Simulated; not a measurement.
## Rb on Al(110): change of the work function

Aim: the work function of Al(110) at several coverages of Rb (longbridge site), and the dipole that each adsorbate carries.

Main program and level: unnamed code; plane-wave DFT, RPBE, built-in PAW, in the first sound run; inputs show where later runs differ.

Most raw output is cut from this account.

## 1. The structure

The cell holds 5 atoms: 5 Al. Cell: a = 4.050 Å, b = 2.864 Å, c = 23.728 Å, α = 90.0°, β = 90.0°, γ = 90.0°. Vacuum lies along c.

## 2. The clean slab

The bare slab comes first, as the zero from which every change is counted. The two lowest layers are held at bulk places and the upper ones relax. The dipole correction removes the false field that a one-sided slab makes across the periodic vacuum, so each face gets a flat vacuum level of its own.

The input, input.yaml:

```yaml
crystal:
  lattice:
    - [4.05, 0.0, 0.0]
    - [0.0, 2.8637824638, 0.0]
    - [0.0, 0.0, 23.7275649276]
  atoms:
    - { symbol: Al, position: [0.0, 0.0, 0.3793056737] }
    - { symbol: Al, position: [0.5, 0.5, 0.4396528368] }
    - { symbol: Al, position: [0.0, 0.0, 0.5] }
    - { symbol: Al, position: [0.5, 0.5, 0.5603471632] }
    - { symbol: Al, position: [0.0, 0.0, 0.6206943263] }
kpoints:
  mp_grid: { grid: [8, 10, 1] }
hamiltonian:
  xc: rpbe
scf:
  occupations: { method: fermi_dirac, width: 0.1 }
  convergence: { dr2_threshold: 1.0e-08 }
efield:
  axis: 3
  dipole_correction: true
  ramp_position: 0.97
  ramp_width: 0.06
relax:
  f_tol: 0.02
  max_steps: 60
  constraints: [{ sites: [0, 1] }]
output:
  write_potential: true
  write_density: true
  volumetric_format: npy
```

Run with:

```
$ dft run input.yaml --threads 4 --pin off --max-ram 6144MiB --backend cpu --events-out ev --progress --plain --runs-dir out
```

It took 18 s on 4 threads of Arm Neoverse N1, shared host; peak memory 0.48 GiB.

The steps of the relaxation:

```csv
step,energy less that of the first step (eV),largest force component (eV/Å)
1,0.0000,0.1843
2,-0.0066,0.0309
3,-0.0067,0.0084
```

The run keeps the 4 symmetry operations that it works with, so distortions that break them were not tested.

The atoms that moved most (Å):

```csv
atom,dx,dy,dz,length
Al5,0.000,0.000,-0.045,0.045
Al4,0.000,0.000,0.037,0.037
Al3,0.000,0.000,-0.008,0.008
```

The relaxed structure:

```xyz
5
Lattice="4.0500 0.0000 0.0000 0.0000 2.8638 0.0000 0.0000 0.0000 23.7276" Properties=species:S:1:pos:R:3
Al    0.0000    0.0000    9.0000
Al    2.0250    1.4319   10.4319
Al    0.0000    0.0000   11.8554
Al    2.0250    1.4319   13.3330
Al    0.0000    0.0000   14.6830
```

Numbers from this step:

- energy at zero smearing: -2700.9235 eV
- work function, upper face: 3.917 eV
- dipole along the normal: -8.40e-5 e·Å

Running mean over 1.432 Å of the planar mean; the ramp of the sawtooth is left out. Table of electron's electrostatic potential energy less the Fermi level by z:

```csv
z (Å),electron's electrostatic potential energy less the Fermi level (eV)
3,3.92
4,3.92
5,3.91
6,3.88
7,3.51
8,0.596
9,-3.69
10,-4.70
11,-4.79
12,-4.65
13,-4.67
14,-4.95
15,-2.64
16,1.98
17,3.72
18,3.90
19,3.92
20,3.92
```

The relaxation took 3 steps and lowered the energy by 0.0067 eV; the largest force on the free atoms ends at 0.0084 eV/Å.

The work function of the upper face is 3.92 eV.

## 3. The covered slab, k-mesh 3×4×1, coverage 0.111 ML

System of this step: Rb/Al(110). The cell holds 46 atoms: 45 Al and 1 Rb. Cell: a = 12.150 Å, b = 8.591 Å, c = 26.636 Å, α = 90.0°, β = 90.0°, γ = 90.0°. Vacuum lies along c.

The clean slab as it ended is repeated in the plane and the adsorbate is set on one face; the cell's size fixes the coverage, and the k-mesh shrinks with it to keep the sampling density about even. Adsorbate and upper layers relax, since the dipole depends on the height.

The input, input.yaml:

```yaml
crystal:
  lattice:
    - [12.15, 0.0, 0.0]
    - [0.0, 8.5913473914, 0.0]
    - [0.0, 0.0, 26.6358321113]
  atoms:
    - { symbol: Al, position: [0.0, 0.0, 0.3378907016] }
    - { symbol: Al, position: [0.1666666667, 0.1666666667, 0.391648783] }
    - { symbol: Al, position: [0.0, 0.0, 0.4450937815] }
    - { symbol: Al, position: [0.1666666667, 0.1666666667, 0.5005660557] }
    - { symbol: Al, position: [0.0, 0.0, 0.5512490321] }
    - { symbol: Al, position: [0.0, 0.3333333333, 0.3378907016] }
    - { symbol: Al, position: [0.1666666667, 0.5, 0.391648783] }
    - { symbol: Al, position: [0.0, 0.3333333333, 0.4450937815] }
[... 34 atom lines left out ...]
    - { symbol: Al, position: [0.6666666667, 0.6666666667, 0.4450937815] }
    - { symbol: Al, position: [0.8333333333, 0.8333333333, 0.5005660557] }
    - { symbol: Al, position: [0.6666666667, 0.6666666667, 0.5512490321] }
    - { symbol: Rb, position: [0.1666666667, 0.0, 0.6621092984] }
kpoints:
  mp_grid: { grid: [3, 4, 1] }
hamiltonian:
  xc: rpbe
scf:
  occupations: { method: fermi_dirac, width: 0.1 }
  convergence: { dr2_threshold: 1.0e-08 }
efield:
  axis: 3
  dipole_correction: true
  ramp_position: 0.97
  ramp_width: 0.06
relax:
  f_tol: 0.02
  max_steps: 60
  constraints:
    - { sites: [0, 1, 5, 6, 10, 11, 15, 16, 20, 21, 25, 26, 30, 31, 35, 36, 40, 41] }
output:
  bader: true
  write_potential: true
  write_density: true
  volumetric_format: npy
```

It took 14 min on 4 threads; peak memory 5 GiB.

Relaxation path:

```csv
step,energy less that of the first step (eV),largest force component (eV/Å)
1,0.0000,0.1366
2,-0.0393,0.1400
3,-0.0514,0.0669
4,-0.0545,0.0312
5,-0.0549,0.0106
```

Forces are held to the 4 operations that the run works with; a distortion that breaks them can't arise in this run.

The atoms that moved most (Å):

```csv
atom,dx,dy,dz,length
Rb46,0.000,0.000,-0.280,0.280
Al5,-0.078,0.000,-0.102,0.129
Al20,0.078,0.000,-0.102,0.129
Al44,-0.012,-0.017,-0.050,0.054
Al34,-0.012,0.017,-0.050,0.054
Al29,0.012,-0.017,-0.050,0.054
Al19,0.012,0.017,-0.050,0.054
Al35,0.000,0.000,-0.052,0.052
```

This step gave:

```
energy at zero smearing        : -27583.2907 eV
work function, upper face      : 2.273 eV
work function, lower face      : 3.894 eV
dipole along the normal        : 0.9349 e·Å
step between the vacuum levels : -1.621 eV
```

Running mean over 1.432 Å of the planar mean; the ramp of the sawtooth is left out. Table of electron's electrostatic potential energy less the Fermi level by z:

```csv
z (Å),electron's electrostatic potential energy less the Fermi level (eV)
4,3.89
5,3.89
6,3.86
7,3.49
8,0.607
9,-3.64
10,-4.66
11,-4.80
12,-4.66
13,-4.70
14,-4.92
15,-2.42
16,1.68
17,1.49
18,1.51
19,2.22
20,2.27
21,2.27
22,2.27
23,2.27
```

The relaxation took 5 steps and lowered the energy by 0.055 eV; the largest force on the free atoms ends at 0.011 eV/Å.

The covered face has 2.27 eV, -1.64 eV against the clean one; the bare back face has moved by -0.02 eV, a measure of how thin the slab is.

## 4. The covered slab, k-mesh 4×5×1, coverage 0.25 ML

System of this step: Rb/Al(110). The cell holds 21 atoms: 20 Al and 1 Rb. Cell: a = 8.100 Å, b = 5.728 Å, c = 26.636 Å, α = 90.0°, β = 90.0°, γ = 90.0°. Vacuum lies along c.

Another coverage, to see how the dipoles act on each other as their distance changes.

The input, input.yaml:

```yaml
crystal:
  lattice:
    - [8.1, 0.0, 0.0]
    - [0.0, 5.7275649276, 0.0]
    - [0.0, 0.0, 26.6358321113]
  atoms:
    - { symbol: Al, position: [0.0, 0.0, 0.3378907016] }
    - { symbol: Al, position: [0.25, 0.25, 0.391648783] }
    - { symbol: Al, position: [0.0, 0.0, 0.4450937815] }
    - { symbol: Al, position: [0.25, 0.25, 0.5005660557] }
    - { symbol: Al, position: [0.0, 0.0, 0.5512490321] }
    - { symbol: Al, position: [0.0, 0.5, 0.3378907016] }
    - { symbol: Al, position: [0.25, 0.75, 0.391648783] }
    - { symbol: Al, position: [0.0, 0.5, 0.4450937815] }
    - { symbol: Al, position: [0.25, 0.75, 0.5005660557] }
    - { symbol: Al, position: [0.0, 0.5, 0.5512490321] }
    - { symbol: Al, position: [0.5, 0.0, 0.3378907016] }
    - { symbol: Al, position: [0.75, 0.25, 0.391648783] }
    - { symbol: Al, position: [0.5, 0.0, 0.4450937815] }
    - { symbol: Al, position: [0.75, 0.25, 0.5005660557] }
    - { symbol: Al, position: [0.5, 0.0, 0.5512490321] }
    - { symbol: Al, position: [0.5, 0.5, 0.3378907016] }
    - { symbol: Al, position: [0.75, 0.75, 0.391648783] }
    - { symbol: Al, position: [0.5, 0.5, 0.4450937815] }
    - { symbol: Al, position: [0.75, 0.75, 0.5005660557] }
    - { symbol: Al, position: [0.5, 0.5, 0.5512490321] }
    - { symbol: Rb, position: [0.25, 0.0, 0.6621092984] }
kpoints:
  mp_grid: { grid: [4, 5, 1] }
hamiltonian:
  xc: rpbe
scf:
  occupations: { method: fermi_dirac, width: 0.1 }
  convergence: { dr2_threshold: 1.0e-08 }
efield:
  axis: 3
  dipole_correction: true
  ramp_position: 0.97
  ramp_width: 0.06
relax:
  f_tol: 0.02
  max_steps: 60
  constraints: [{ sites: [0, 1, 5, 6, 10, 11, 15, 16] }]
output:
  bader: true
  dos: { projected: true, e_range: [-8, 4] }
  write_potential: true
  write_density: true
  volumetric_format: npy
  elf: true
```

The job ended after 4.2 min (4 threads; peak memory 2 GiB).

Step by step:

```csv
step,energy less that of the first step (eV),largest force component (eV/Å)
1,0.0000,0.1386
2,-0.0310,0.1510
3,-0.0522,0.0364
4,-0.0534,0.0236
5,-0.0538,0.0026
```

The run keeps the 4 symmetry operations that it works with, so distortions that break them were not tested.

The atoms that moved most (Å):

```csv
atom,dx,dy,dz,length
Rb21,0.000,0.000,-0.283,0.283
Al5,-0.107,0.000,-0.060,0.123
Al15,0.107,0.000,-0.060,0.123
Al10,0.017,0.000,0.083,0.084
Al20,-0.017,0.000,0.083,0.084
Al19,0.000,-0.039,-0.024,0.046
Al14,0.000,0.039,-0.024,0.046
Al9,0.000,0.008,0.037,0.038
```

Final coordinates:

```cif
data_structure
_symmetry_space_group_name_H-M 'P 1'
_symmetry_Int_Tables_number 1
_cell_length_a 8.1000
_cell_length_b 5.7276
_cell_length_c 26.6358
_cell_angle_alpha 90.000
_cell_angle_beta 90.000
_cell_angle_gamma 90.000
_cell_volume 1235.72
loop_
_atom_site_label
_atom_site_type_symbol
_atom_site_fract_x
_atom_site_fract_y
_atom_site_fract_z
_atom_site_occupancy
Al1 Al 0.00000 0.00000 0.33789 1
Al2 Al 0.25000 0.25000 0.39165 1
Al3 Al 0.00037 0.00000 0.44461 1
Al4 Al 0.25000 0.24863 0.50196 1
Al5 Al 0.98675 0.00000 0.54899 1
Al6 Al 0.00000 0.50000 0.33789 1
Al7 Al 0.25000 0.75000 0.39165 1
Al8 Al 0.00301 0.50000 0.44604 1
Al9 Al 0.25000 0.75137 0.50196 1
Al10 Al 0.00204 0.50000 0.55435 1
Al11 Al 0.50000 0.00000 0.33789 1
Al12 Al 0.75000 0.25000 0.39165 1
Al13 Al 0.49963 0.00000 0.44461 1
Al14 Al 0.75000 0.25677 0.49965 1
Al15 Al 0.51325 0.00000 0.54899 1
Al16 Al 0.50000 0.50000 0.33789 1
Al17 Al 0.75000 0.75000 0.39165 1
Al18 Al 0.49699 0.50000 0.44604 1
Al19 Al 0.75000 0.74323 0.49965 1
Al20 Al 0.49796 0.50000 0.55435 1
Rb21 Rb 0.25000 0.00000 0.65147 1
```

This step gave:

| Quantity | Value |
| --- | --- |
| energy at zero smearing | -14078.3995 eV |
| work function, upper face | 1.515 eV |
| work function, lower face | 3.898 eV |
| dipole along the normal | 0.6109 e·Å |
| step between the vacuum levels | -2.383 eV |

The density of states has structure finer than the step of the table below, so its rows give means over 0.25 eV, whole bins alone (the curve runs from -8 to 1.98 eV). Peaks (eV: height): -1.440: 18.3, -0.090: 17.2, 0.300: 18.9, 0.510: 29.2, 0.780: 17.4, 1.350: 18.6, 1.830: 23.7.

The density of states by energy, zero at the Fermi level; means over each step:

energy (eV), density of states (states/eV a cell) and a bar from the least value:
```
    -7.75        5.0 ###
    -7.50        3.8 
    -7.25        4.1 #
    -7.00        3.7 
    -6.75        3.8 
    -6.50        4.9 ###
    -6.25        6.1 #####
    -6.00        6.1 #####
    -5.75        4.1 #
    -5.50        8.1 #########
    -5.25        7.3 ########
    -5.00        5.3 ###
    -4.75        5.3 ###
    -4.50        6.0 #####
    -4.25        6.7 ######
    -4.00        5.3 ####
    -3.75        8.1 #########
    -3.50        7.8 #########
    -3.25        8.6 ##########
    -3.00        5.1 ###
    -2.75        7.3 ########
    -2.50       10.4 ##############
    -2.25       12.8 ###################
    -2.00        8.4 ##########
    -1.75        4.8 ##
    -1.50        7.9 #########
    -1.25        7.5 ########
    -1.00       11.6 #################
    -0.75        9.2 ############
    -0.50        6.5 ######
    -0.25        5.5 ####
     0.00        9.5 ############
     0.25       12.8 ###################
     0.50       18.1 ##############################
     0.75       13.8 #####################
     1.00       10.6 ##############
     1.25       12.5 ###################
     1.50       11.2 ################
     1.75       15.9 ##########################
```

Projected DOS per atom over height of the atomic layer and energy from the Fermi level. Layers: Al4 Al4 Al4 Al4 Al4 Rb from below.

Ten even steps from '_' (0.01 states/eV) to '@' (1.07 states/eV), each cell a mean:
```
**--==--++..
++------++--
========++@@
##++==++%%@@
==::::::++--
--::..::==__
++======++..
==::--::==__
--::::::--__
**==++==**__
--::::::--__
----::--==__
----------__
::::::::::__
::::::::::__
::::::::::__
::--::--::__
::--::--::__
..::::::..__
..........__
..........__
..::::::..__
```
Columns: height of the atomic layer (Å) from 9 to 17.4 (not evenly spaced); rows upwards: energy from the Fermi level (eV) from -7.96 to 1.95.

ELF in the ca plane at fractional y = 0.000, with atoms of Al and Rb within 0.2 Å of it. It is the smooth field of the valence electrons, not physical close to the nuclei.

Values, 12 rows by 16 columns, each cell a mean:
```
0.56 0.31 0.61 0.32 0.36 0.62 0.24 0.59 0.62 0.08 0.01 0.02 0.03 0.01 0.00 0.00
0.60 0.63 0.60 0.52 0.50 0.60 0.61 0.60 0.39 0.08 0.01 0.01 0.00 0.00 0.00 0.00
0.21 0.45 0.55 0.36 0.33 0.50 0.46 0.23 0.08 0.02 0.00 0.00 0.00 0.00 0.00 0.00
0.31 0.50 0.56 0.40 0.37 0.52 0.52 0.33 0.13 0.03 0.01 0.00 0.00 0.00 0.00 0.00
0.66 0.60 0.61 0.52 0.51 0.62 0.52 0.64 0.50 0.10 0.01 0.01 0.01 0.00 0.00 0.00
0.52 0.27 0.61 0.27 0.31 0.61 0.22 0.57 0.60 0.06 0.01 0.02 0.04 0.02 0.00 0.00
0.56 0.31 0.62 0.32 0.35 0.61 0.31 0.65 0.29 0.17 0.08 0.02 0.08 0.06 0.02 0.00
0.61 0.63 0.60 0.53 0.51 0.59 0.62 0.45 0.35 0.80 0.48 0.04 0.09 0.12 0.03 0.00
0.21 0.45 0.56 0.36 0.35 0.56 0.45 0.14 0.63 0.49 0.70 0.07 0.08 0.14 0.05 0.00
0.31 0.50 0.57 0.40 0.39 0.56 0.49 0.19 0.59 0.66 0.67 0.06 0.08 0.14 0.04 0.00
0.66 0.59 0.61 0.52 0.51 0.60 0.61 0.57 0.26 0.66 0.35 0.03 0.09 0.10 0.03 0.00
0.53 0.28 0.61 0.27 0.31 0.61 0.23 0.62 0.38 0.07 0.04 0.02 0.07 0.05 0.01 0.00
```
Columns run along c (16.0 Å, from fractional 0.30 to 0.90 of the cell), rows up along a (8.1 Å). Atoms in or near the plane, at fractional coordinates: Al at (0.34, 0.00), Al at (0.44, 0.00), Al at (0.55, 0.99), Al at (0.34, 0.50), Al at (0.44, 0.50), Al at (0.55, 0.51), Rb at (0.65, 0.25).

Valence density in the ca plane at fractional y = 0.000, with atoms of Al and Rb within 0.2 Å of it. It is the smooth field of the valence electrons, not physical close to the nuclei.

Ten steps, logarithmic in the rise over the least value, from '0' (0.0 e/Å³) to '9' (2.0 e/Å³), each cell a mean:
```
44334555543345555333443210000000000000000000
44445555554455555444443210000000000000000000
34455555555555555554432100000000000000000000
23444555544444555544321100000000000000000000
12334455444444455443221000000000000000000000
12334455444444454443211000000000000000000000
22344555444444555443321000000000000000000000
23445555554445555554332100000000000000000000
34455555555555555544432110000000000000000000
44444555543445555434443210000000000000000000
44334555543345554333443211000000000000000000
44334555543345555434443221110000000000000000
44445555554455555544443334432100000000000000
34455555555555555554433467764210000000000000
23344555544444555443334689986310000000000000
12334455444444555433225899997420000000000000
12334455444444554433225899998520000000000000
22344555444444555443334799997410000000000000
33445555554445555544333578875310000000000000
34445555555555555554433345543100000000000000
44444555543445555444443222221000000000000000
44334555543345554333443211100000000000000000
```
Columns run along c (16.0 Å, from fractional 0.30 to 0.90 of the cell), rows up along a (8.1 Å). Atoms in or near the plane, at fractional coordinates: Al at (0.34, 0.00), Al at (0.44, 0.00), Al at (0.55, 0.99), Al at (0.34, 0.50), Al at (0.44, 0.50), Al at (0.55, 0.51), Rb at (0.65, 0.25).

Electrostatic potential energy in the ca plane at fractional y = 0.000, with atoms of Al and Rb within 0.2 Å of it. With pseudopotentials it is smooth inside the atoms' cores, unlike the true potential.

Ten even steps from '0' (-18 eV) to '9' (4 eV), each cell a mean:
```
40341277314304761353168999999999999999999999
62001588520026873010379999999999999999999999
86546788865568886434689999999999999999999999
98888888888888888878999999999999999999999999
99999888899998888999999999999999999999999999
99999887899998888999999999999999999999999999
99998888889998888889999999999999999999999999
88777888877788887666899999999999999999999999
74213688741247875101589999999999999999999999
50120477402105762241169999999999999999999999
30451277215503751363168999999999999999999999
40341277314304762131268998888999999999999999
62001588510026885212578887778889999999999999
86546788764568888767888753357889999999999999
98888888888888888899987400004788999999999999
99999888899998888999986200002688999999999999
99999887899998888999986100002688999999999999
99998888889998888999987300003788999999999999
88777888877778888888888630136788999999999999
74223688742247887434688876667889999999999999
50120477402105873010378888888899999999999999
30451277215503751353168999999999999999999999
```
Columns run along c (16.0 Å, from fractional 0.30 to 0.90 of the cell; values clipped at the 3rd and 97th percentile), rows up along a (8.1 Å). Atoms in or near the plane, at fractional coordinates: Al at (0.34, 0.00), Al at (0.44, 0.00), Al at (0.55, 0.99), Al at (0.34, 0.50), Al at (0.44, 0.50), Al at (0.55, 0.51), Rb at (0.65, 0.25).

The relaxation took 5 steps and lowered the energy by 0.054 eV; the largest force on the free atoms ends at 0.0026 eV/Å.

By hand: a sheet of dipoles makes a step −p/(ε₀A) in the electron's potential. With e/ε₀ = 180.95 V·Å, p = 0.6109 e·Å and A = 46.39 Å², that is −180.95 × (0.6109) / 46.39 = -2.383 eV, and the two vacuum levels of the run differ by -2.383 eV.

The covered face has 1.52 eV, -2.40 eV against the clean one; the bare back face has moved by -0.02 eV, a measure of how thin the slab is.

## 5. Adsorbate added, k-mesh 4×5×1, coverage 0.5 ML

System of this step: Rb/Al(110). The cell holds 22 atoms: 20 Al and 2 Rb. Cell: a = 8.100 Å, b = 5.728 Å, c = 26.636 Å, α = 90.0°, β = 90.0°, γ = 90.0°. Vacuum lies along c.

Edit input.yaml of step 4 so:

```diff
@@ -27,2 +27,3 @@
     - { symbol: Rb, position: [0.25, 0.0, 0.6621092984] }
+    - { symbol: Rb, position: [0.75, 0.5, 0.6621092984] }
 kpoints:
@@ -49,2 +50 @@
   volumetric_format: npy
-  elf: true
```

Wall time 4.1 min (4 threads); peak memory 2.1 GiB; 15 min of CPU time.

Relaxation path:

```csv
step,energy less that of the first step (eV),largest force component (eV/Å)
1,0.0000,0.1945
2,-0.0320,0.0653
3,-0.0421,0.0542
4,-0.0461,0.0259
5,-0.0470,0.0040
```

The run keeps the 8 symmetry operations that it works with, so distortions that break them were not tested.

The atoms that moved most (Å):

```csv
atom,dx,dy,dz,length
Al15,0.119,0.000,0.019,0.121
Al10,0.119,0.000,0.019,0.121
Al5,-0.119,0.000,0.019,0.121
Al20,-0.119,0.000,0.019,0.121
Rb21,0.000,0.000,-0.113,0.113
Rb22,0.000,0.000,-0.113,0.113
Al9,0.000,0.042,0.006,0.042
Al14,0.000,0.042,0.006,0.042
```

Final coordinates:

```
Al Rb
1.0
     8.10000    0.00000    0.00000
     0.00000    5.72756    0.00000
     0.00000    0.00000   26.63583
Al Rb
20 2
Direct
  0.00000 0.00000 0.33789
  0.25000 0.25000 0.39165
  0.99778 0.00000 0.44549
  0.25000 0.24268 0.50081
  0.98528 0.00000 0.55196
  0.00000 0.50000 0.33789
  0.25000 0.75000 0.39165
  0.00222 0.50000 0.44549
  0.25000 0.75732 0.50081
  0.01472 0.50000 0.55196
  0.50000 0.00000 0.33789
  0.75000 0.25000 0.39165
  0.50222 0.00000 0.44549
  0.75000 0.25732 0.50081
  0.51472 0.00000 0.55196
  0.50000 0.50000 0.33789
  0.75000 0.75000 0.39165
  0.49778 0.50000 0.44549
  0.75000 0.74268 0.50081
  0.48528 0.50000 0.55196
  0.25000 0.00000 0.65787
  0.75000 0.50000 0.65787
```

The relaxation took 5 steps and lowered the energy by 0.047 eV; the largest force on the free atoms ends at 0.0040 eV/Å.

The covered face has 2.14 eV, -1.77 eV against the clean one; the bare back face has moved by -0.03 eV, a measure of how thin the slab is.

## 6. Work function against coverage

This step: plane-wave DFT, RPBE, built-in PAW; work function against coverage.

The runs are now put side by side.

Numbers from this step:

```yaml
work_function_of_the_clean_face: 3.917 eV
largest_change_of_the_work_function: -2.402 eV
```

Table of work function of the covered face by coverage:

```csv
coverage (adsorbates/nm²),work function of the covered face (eV)
0.00,3.92
0.96,2.27
2.16,1.52
4.31,2.14
```

The dipole per adsorbate comes from the change of the cell's dipole. Coverage, by row:

```csv
coverage (1/nm²),coverage (ML),work function (eV),change (eV),"dipole per adsorbate, positive end outwards (debye)",mean height of the added atoms over the highest substrate atom (Å)
0.958,0.1111,2.273,-1.644,4.495,2.694
2.155,0.25,1.515,-2.402,2.936,2.587
4.311,0.5,2.143,-1.774,1.076,2.821
```

(Part 1 of 2 ends here.)

[Logs are printed without paths, hosts, clocks, repeated set-up lines and the standing remarks that a program may print on its own settings, such as how far it seeks lower states.]

[Hosts, paths, dates, database ids (printed as entryN), source tags and the programs' standing remarks are cut or masked in the printed files.]

[Maps of the electrostatic potential energy from the program leave out the sawtooth potential of an applied field or a dipole correction, so their vacuum need not be flat; planar profiles and work functions include it.]

[The density of states shown here was stored with 400 of the rows of the run's finer table, so its peaks can read low, often by over a quarter, or be missed, and its means over a window can be off by a tenth or more.]
